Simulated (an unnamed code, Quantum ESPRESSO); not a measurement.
# STM maps of 1T-HgClI, 1 layer, part 4 of 5

What would a tunnelling microscope show on 1T-HgClI, 1 layer at either bias?

Quantum ESPRESSO 7.5; plane-wave DFT, PBE, GBRV ultrasoft pseudopotentials; geometry and cross-check by the unnamed code with PAW datasets.

So far. Step 2 (Relaxation with the unnamed code): The relaxation lowers the energy by 955 meV an atom. Step 4 (Electrostatic potential): The vacuum slopes by 101 meV/Å, alike on both sides: the field of the images of an uncorrected polar slab, so these levels are no clean work functions.

## 8. States from -0.3 to 0 eV

Contents of ildos2.in:

```
&inputpp
  prefix = 'nscf'
  outdir = './out'
  filplot = 'ildos2.dat'
  plot_num = 10
  emin = -0.1467
  emax = 0.1533
/
```

On the command line:

```
$ OMP_NUM_THREADS=1 mpirun -n 4 pp.x -in ildos2.in > ildos2.out
```

Hardware: 4 MPI ranks of Arm Neoverse V1, shared host.

Read from the output:

```
corrugation, -0.3 to 0 eV, current set at 2.5 Å                                   : 0.5750 Å
corrugation, -0.3 to 0 eV, current set at 3.5 Å                                   : 0.2896 Å
decay constant κ of the states from -0.3 to 0 eV (the density falls as exp(−2κz)) : 1.236 Å⁻¹
```

Window -0.3 to 0 eV. Table of planar mean of the window's density by height over the top atom:

| height over the top atom (Å) | planar mean of the window's density (e/Å³) |
| --- | --- |
| 1.50 | 3.9e-4 |
| 1.70 | 2.4e-4 |
| 1.90 | 1.5e-4 |
| 2.10 | 8.8e-5 |
| 2.30 | 5.4e-5 |
| 2.50 | 3.2e-5 |
| 2.70 | 2.0e-5 |
| 2.90 | 1.2e-5 |
| 3.10 | 7.2e-6 |
| 3.30 | 4.4e-6 |
| 3.50 | 2.7e-6 |
| 3.70 | 1.7e-6 |
| 3.90 | 1.0e-6 |
| 4.10 | 6.3e-7 |
| 4.30 | 4.0e-7 |
| 4.50 | 2.5e-7 |
| 4.70 | 1.6e-7 |
| 4.90 | 1.0e-7 |

Tip height over the top atom over a1 and a2. Window -0.3 to 0 eV about the Fermi level; constant current, set by the mean density at 2.5 Å.

Values in Å, 12 rows by 16 columns, each cell a mean:
```
2.16 2.23 2.33 2.42 2.49 2.54 2.58 2.59 2.59 2.57 2.52 2.46 2.38 2.29 2.20 2.14
2.27 2.35 2.44 2.51 2.57 2.61 2.63 2.64 2.62 2.58 2.53 2.46 2.38 2.29 2.23 2.22
2.39 2.47 2.54 2.59 2.64 2.66 2.67 2.66 2.63 2.59 2.53 2.46 2.39 2.33 2.30 2.33
2.48 2.54 2.60 2.64 2.67 2.68 2.68 2.66 2.63 2.58 2.52 2.46 2.41 2.37 2.38 2.42
2.54 2.59 2.63 2.66 2.68 2.68 2.67 2.64 2.60 2.56 2.51 2.46 2.43 2.43 2.45 2.49
2.57 2.60 2.63 2.65 2.65 2.65 2.63 2.60 2.57 2.53 2.49 2.46 2.45 2.46 2.49 2.53
2.56 2.58 2.60 2.60 2.60 2.59 2.57 2.55 2.52 2.49 2.47 2.46 2.47 2.48 2.50 2.53
2.51 2.52 2.53 2.53 2.53 2.52 2.51 2.50 2.48 2.47 2.47 2.47 2.47 2.48 2.49 2.50
2.43 2.43 2.43 2.43 2.43 2.44 2.45 2.45 2.46 2.46 2.47 2.46 2.46 2.45 2.44 2.44
2.33 2.32 2.32 2.34 2.36 2.39 2.42 2.45 2.47 2.48 2.47 2.46 2.44 2.41 2.38 2.35
2.20 2.19 2.23 2.28 2.34 2.40 2.45 2.49 2.50 2.50 2.49 2.46 2.41 2.36 2.29 2.23
2.12 2.16 2.23 2.32 2.40 2.46 2.51 2.54 2.55 2.54 2.51 2.46 2.39 2.31 2.22 2.15
```
Columns: a1 from 0 to 0.967; rows upwards: a2 from 0 to 0.967.

## 9. States from 0 to 2.2 eV

Contents of ildos3.in:

```
&inputpp
  prefix = 'nscf'
  outdir = './out'
  filplot = 'ildos3.dat'
  plot_num = 10
  emin = 0.1533
  emax = 2.3533
/
```

On the command line:

```
$ OMP_NUM_THREADS=1 mpirun -n 4 pp.x -in ildos3.in > ildos3.out
```

This step gave:

* corrugation, 0 to 2.2 eV, current set at 2.5 Å: 0.6054 Å
* corrugation, 0 to 2.2 eV, current set at 3.5 Å: 0.2982 Å
* decay constant κ of the states from 0 to 2.2 eV (the density falls as exp(−2κz)): 1.196 Å⁻¹

Window 0 to 2.2 eV. The planar mean of the window's density by height over the top atom:

| height over the top atom (Å) | planar mean of the window's density (e/Å³) |
| --- | --- |
| 1.50 | 0.00290 |
| 1.70 | 0.00174 |
| 1.90 | 0.00104 |
| 2.10 | 6.3e-4 |
| 2.30 | 3.8e-4 |
| 2.50 | 2.3e-4 |
| 2.70 | 1.4e-4 |
| 2.90 | 8.8e-5 |
| 3.10 | 5.4e-5 |
| 3.30 | 3.4e-5 |
| 3.50 | 2.1e-5 |
| 3.70 | 1.3e-5 |
| 3.90 | 8.2e-6 |
| 4.10 | 5.2e-6 |
| 4.30 | 3.3e-6 |
| 4.50 | 2.1e-6 |
| 4.70 | 1.3e-6 |
| 4.90 | 8.7e-7 |

Tip height over the top atom over a1 and a2. Window 0 to 2.2 eV about the Fermi level; constant current, set by the mean density at 2.5 Å.

Values in Å, 12 rows by 16 columns, each cell a mean:
```
2.19 2.26 2.35 2.44 2.51 2.57 2.60 2.62 2.61 2.59 2.54 2.48 2.40 2.31 2.22 2.17
2.29 2.38 2.47 2.55 2.62 2.66 2.68 2.68 2.67 2.63 2.57 2.50 2.41 2.31 2.24 2.22
2.40 2.50 2.58 2.65 2.69 2.72 2.73 2.72 2.69 2.64 2.57 2.49 2.39 2.31 2.27 2.31
2.49 2.57 2.65 2.70 2.73 2.75 2.75 2.72 2.68 2.62 2.54 2.45 2.36 2.30 2.32 2.39
2.55 2.62 2.68 2.72 2.74 2.74 2.73 2.69 2.64 2.57 2.48 2.39 2.32 2.31 2.36 2.45
2.57 2.63 2.68 2.71 2.72 2.71 2.68 2.63 2.57 2.48 2.39 2.31 2.28 2.32 2.40 2.49
2.56 2.61 2.64 2.66 2.65 2.63 2.59 2.53 2.46 2.37 2.29 2.24 2.26 2.32 2.41 2.49
2.52 2.55 2.57 2.58 2.56 2.53 2.48 2.42 2.34 2.27 2.22 2.21 2.25 2.32 2.39 2.46
2.44 2.46 2.46 2.46 2.44 2.40 2.36 2.31 2.26 2.23 2.22 2.23 2.26 2.31 2.36 2.40
2.34 2.34 2.34 2.34 2.32 2.31 2.30 2.30 2.30 2.30 2.30 2.29 2.30 2.30 2.31 2.33
2.22 2.22 2.24 2.26 2.30 2.33 2.37 2.40 2.41 2.41 2.40 2.37 2.34 2.30 2.26 2.24
2.16 2.18 2.24 2.31 2.38 2.44 2.48 2.51 2.52 2.51 2.48 2.44 2.38 2.31 2.23 2.18
```
Columns: a1 from 0 to 0.967; rows upwards: a2 from 0 to 0.967.

## 10. The same in the unnamed code

As a check, the same structure is run in the unnamed code.

Level of this step: plane-wave DFT, PBE, unnamed-code PAW (unnamed code).

Contents of input.yaml:

```yaml
crystal:
  lattice:
    - [3.450814, 0.0, 0.0]
    - [-1.725407, 2.9884925877, 0.0]
    - [0.0, 0.0, 18.9056101198]
  atoms:
    - { symbol: I, position: [0.6666666667, 0.3333333333, 0.3920206616] }
    - { symbol: Hg, position: [0.0, 0.0, 0.514536238] }
    - { symbol: Cl, position: [0.3333333333, 0.6666666667, 0.6101405528] }
kpoints:
  mp_grid: { grid: [24, 24, 1] }
hamiltonian:
  xc: pbe
scf:
  occupations: { method: fermi_dirac, width: 0.05 }
  convergence: { dr2_threshold: 1.0e-08 }
output:
  band_densities:
    - { e_range: [-1.0, 0.0] }
    - { e_range: [0.0, 1.0] }
    - { e_range: [-0.3, 0.0] }
    - { e_range: [0.0, 2.2] }
  write_potential: true
  write_density: true
  volumetric_format: npy
```

On the command line:

```
$ dft run input.yaml --threads 4 --pin off --max-ram 8192MiB --backend cpu --events-out ev --progress --plain --runs-dir out
```

Numbers of over 12 decimals in the logs are rounded to 6 here.

The log of the run:

```text
[...]
Crystal: 3 atoms, lattice volume = 194.968 Å³
Basis set: ecut = 420 eV, 3747 PW (Γ)
Bands: 27, of which v1, the nominal top of the filled ones, is band 22 counted from 1 (21 counted from 0)
Symmetry: 6 space group operations
[...]
k-points: 61 of 576 (time reversal used)
[...]
SCF iter   1: F=—  HF=-22405.591814 eV  |F-HF|=—  |Δ(HF+E_count)|=         —  Δρ=2.82e-3  dr2=7.84e-2  ethr=1.77e-3  ⟨swp⟩=12.2  Hψ=10228  notcnv=0
[...]
SCF iter   8: F=-22405.586677 eV  HF=-22405.586677 eV  |F-HF|=4.02e-9  |Δ(HF+E_count)|=   4.58e-8  Δρ=1.38e-6  dr2=4.14e-9  ethr=2.27e-11  ⟨swp⟩=6.5  Hψ=5513  notcnv=0
SCF 1 converged in 8 iterations: F = -22405.586677 eV  dr2 = 4.14e-9
[...]
WARN: The output density's exchange-correlation potential varies sharply where the density is thin. Do not read a vacuum level from v_tot or v_xc, or from such a field of the output density. On a cell that repeats whose density bears no net charge and no dipole along the vacuum's axis use v_es (v_loc + v_h of the components); under efield.dipole_correction with no amplitude use v_es + v_field, which holds any externa [...]
SCF converged after 8 iterations
Free energy (F): -22405.586677 eV
[...]
Internal energy: -22405.571741 eV  (E = F + TS)
E sigma→0 (E₀):  -22405.579209 eV
Entropy (-TS):   -0.014936 eV (-4.979 meV/atom)
Fermi energy:    1.027239 eV
[...]
--- Band table (eV; the first three rows and the last of 61) ---
  k-point 0: bands = [... 18 lower, -1.0292, -1.0292, 0.9015, 1.5017, 1.5017, 4.8919, 5.7354, 6.5740, ... 1 higher]
  k-point 1: bands = [... 18 lower, -1.1026, -1.0389, 0.8951, 1.3808, 1.4660, 4.9291, 5.7680, 6.6315, ... 1 higher]
  k-point 2: bands = [... 18 lower, -1.2979, -1.0675, 0.6867, 1.2418, 1.3643, 5.0319, 5.8609, 6.7581, ... 1 higher]
  k-point 60: bands = [... 18 lower, -3.2587, -3.0305, -1.9607, -1.0450, 1.1398, 4.4943, 4.8339, 6.9197, ... 1 higher]
--- Band densities, each state counted as filled ---
  window                                       electrons  max residual (eV)  cut levels
  e_range: [-1, 0]                              0.888889             3.4e-5           0
  e_range: [0, 1]                               2.013889             4.1e-4           0
  e_range: [-0.3, 0]                            0.347222             3.4e-5           0
  e_range: [0, 2.2]                             2.013889             4.1e-4           0
```

The job ended after 9.1 s (4 threads; peak memory 0.7 GiB; 35 s of CPU time).

This step gave:

```
free energy                                                                     : -22405.5867 eV
energy at zero smearing                                                         : -22405.5792 eV
smearing term TS                                                                : 0.01494 eV
Fermi energy                                                                    : 1.027 eV
corrugation, -1 to 0 eV, current set at 2.5 Å                                   : 0.5371 Å
corrugation, -1 to 0 eV, current set at 3.5 Å                                   : 0.2258 Å
decay constant κ of the states from -1 to 0 eV (the density falls as exp(−2κz)) : 1.220 Å⁻¹
apparent barrier height (κ/0.512)², -1 to 0 eV                                  : 5.668 eV
corrugation, 0 to 1 eV, current set at 2.5 Å                                    : 0.6068 Å
corrugation, 0 to 1 eV, current set at 3.5 Å                                    : 0.2692 Å
decay constant κ of the states from 0 to 1 eV (the density falls as exp(−2κz))  : 1.189 Å⁻¹
apparent barrier height (κ/0.512)², 0 to 1 eV                                   : 5.388 eV
corrugation, -0.3 to 0 eV, current set at 2.5 Å                                 : 0.5723 Å
corrugation, -0.3 to 0 eV, current set at 3.5 Å                                 : 0.2497 Å
```

Tip height over the top atom over a1 and a2. Window -1 to 0 eV about the Fermi level; constant current, set by the mean density at 2.5 Å.

Ten even steps from '_' (2.15 Å) to '@' (2.68 Å):
```
____..::--==++**######%%%%######**++==--::..____
__..::--==++**####%%%%%%%%%%####**++==--::..____
..::--==++**##%%%%%%%%%%%%%%%%##**++==--::......
::--==++**##%%%%@@@@@@@@@@%%%%##**++==--::::::::
====++**##%%%%@@@@@@@@@@@@%%%%##**++====--::::--
==++**##%%%%@@@@@@@@@@@@@@%%%%##**++====------==
++**##%%%%@@@@@@@@@@@@@@@@%%%%##**++++========++
**####%%@@@@@@@@@@@@@@@@@@%%####**++++======++++
####%%%%@@@@@@@@@@@@@@@@%%%%####**++++====++++**
####%%%%@@@@@@@@@@@@@@%%%%####****++++++++++****
##%%%%%%@@@@@@@@@@@@%%%%%%####****++++++++****##
##%%%%%%@@@@@@@@@@%%%%%%####****++++++++++****##
####%%%%%%%%%%%%%%%%######******++++++++******##
######%%%%%%%%%%########******++++++++++******##
####################********++++++++++++********
************************++++++++++++++++++******
++++++++++++++++++++++++++++++++++++++++++++++++
==============++++++++++++++++++++++++++++++++++
==--------==========++++++++++++++++++++========
::::::::::----======++++++******++++++======----
........::::--====++++************++++====--::::
______..::::--==++++**************++++==--::::..
______..::--==++++****########****++++==--::..__
______..::====++**##############**++====::..____
```
Columns: a1 from 0 to 0.958; rows upwards: a2 from 0 to 0.958.

Tip height over the top atom over a1 and a2. Window -1 to 0 eV about the Fermi level; constant current, set by the mean density at 3.5 Å.

Ten even steps from '_' (3.36 Å) to '@' (3.59 Å):
```
____..::--==++****####%%%%####****++==--::..____
__..::--==++****##%%%%%%%%%%##****++==--::..____
..::--==++****##%%%%%%%%%%%%##****++==--::......
::--==++****##%%%%@@@@@@%%%%##****++==--::......
--==++****##%%%%@@@@@@@@%%%%##****++==--::::::::
==++****##%%@@@@@@@@@@@@@@%%##****++==----------
++****##%%%%@@@@@@@@@@@@%%%%##****++====----====
****##%%%%@@@@@@@@@@@@@@%%%%##****++==========++
**##%%%%@@@@@@@@@@@@@@@@%%%%##****++++++++++++**
####%%%%@@@@@@@@@@@@@@%%%%####****++++++++++****
##%%%%%%@@@@@@@@@@@@%%%%%%####******++++******##
##%%%%%%%%%%@@%%%%%%%%%%####******************##
####%%%%%%%%%%%%%%%%######********************##
########################**********************##
************************************************
************************************************
++++++++++++++++++++++********************++++++
==================++++++**************++++++====
--------------====++++++************++++++====--
::::::::::::----==++++**************++++==----::
..........::----==++++************++++==----::..
______....::--====++**************++====--::....
______....::--==++****########****++==--::....__
______..::--==++****##########****++==--::..____
```
Columns: a1 from 0 to 0.958; rows upwards: a2 from 0 to 0.958.

(Continued in part 5 of 5.)

[Logs are printed without paths, hosts, clocks, repeated set-up lines and the standing remarks that a program may print on its own settings, such as how far it seeks lower states.]

[Hosts, paths, dates, database ids (printed as entryN), source tags and the programs' standing remarks are cut or masked in the printed files.]

[Maps of the electrostatic potential energy from the unnamed code leave out the sawtooth potential of an applied field or a dipole correction, so their vacuum need not be flat; planar profiles and work functions include it.]
